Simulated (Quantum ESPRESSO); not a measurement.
# Calculated records

```cif
data_alin7as8
_symmetry_space_group_name_H-M 'F-43m'
_symmetry_Int_Tables_number 216
_cell_length_a 12.0168
_cell_length_b 12.0168
_cell_length_c 12.0168
_cell_angle_alpha 90.000
_cell_angle_beta 90.000
_cell_angle_gamma 90.000
_cell_volume 1735.25
loop_
_atom_site_label
_atom_site_type_symbol
_atom_site_symmetry_multiplicity
_atom_site_Wyckoff_symbol
_atom_site_fract_x
_atom_site_fract_y
_atom_site_fract_z
_atom_site_occupancy
In1 In 4 a 0.00000 0.00000 0.00000 1
In2 In 24 g 0.25000 0.00046 0.25000 1
Al1 Al 4 b 0.50000 0.00000 0.00000 1
As1 As 16 e 0.12496 0.37504 0.62496 1
As2 As 16 e 0.62010 0.12010 0.87990 1
_calc_subject 'AlIn7As8 (In on 88 % of the Al sites, one arrangement): unfolded bands'
_calc_method 'DFT, LDA, plane waves, ultrasoft GBRV pseudopotentials, scalar-relativistic'
_calc_program 'Quantum ESPRESSO 7.5'
_calc_settings_of_one_run 'cutoff 544.2 eV, 4×4×4 k-mesh, fd occupations, smearing width 0.02 eV, gbrv-lda-1.5, 89 bands, photon energies (21.2, 40.8, 60, 1486.7, 8047.8) eV, gaussian fwhm 0.3 eV, lorentzian fwhm at zero 0.05 eV, lorentzian slope 0.08 eV per eV, sample temperature 300 K, light unpolarised, analyser angle 90 deg from the beam (unpolarised) or the polarisation (linear), emission gaussian fwhm 0.8 eV, DOS method Gaussian'
_calc_cost '4 runs, 5.6 min in all on 8 MPI ranks of AMD EPYC 7B13 (Zen 3), shared host (the runs of this entry)'
_calc_notes 'The structure was built from a prototype and need not be the compound’s stable phase. At 1486.7 eV the valence spectrum has its highest listed peaks within 13 eV at 1.1 eV (As 4p), 2.0 eV (As 4p), 2.7 eV (As 4p), 5.6 eV (mixed, As 4p leading) and 10.4 eV (As 4s), and the deeper In 4d line at 14.2 eV is higher still (without the spin–orbit splitting that a measurement shows). Spin–orbit coupling is left out, which matters for the heavy atoms here.'
_calc_least_gap_of_the_main_run_on_its_meshes_and_path 'under 0.05 eV or none'
_calc_weight_of_the_stored_levels_near_the_edges_6_ev_each_way_at_most_held_by_levels_of_under_half_a_state '20 %, in 8.5 levels a point'
```

[Logs are printed without paths, hosts, clocks, repeated set-up lines and the standing remarks that a program may print on its own settings, such as how far it seeks lower states.]

[Hosts, paths, dates, database ids (printed as entryN), source tags and the programs' standing remarks are cut or masked in the printed files.]

[Maps of the electrostatic potential energy from the unnamed code leave out the sawtooth potential of an applied field or a dipole correction, so their vacuum need not be flat; work functions include it.]
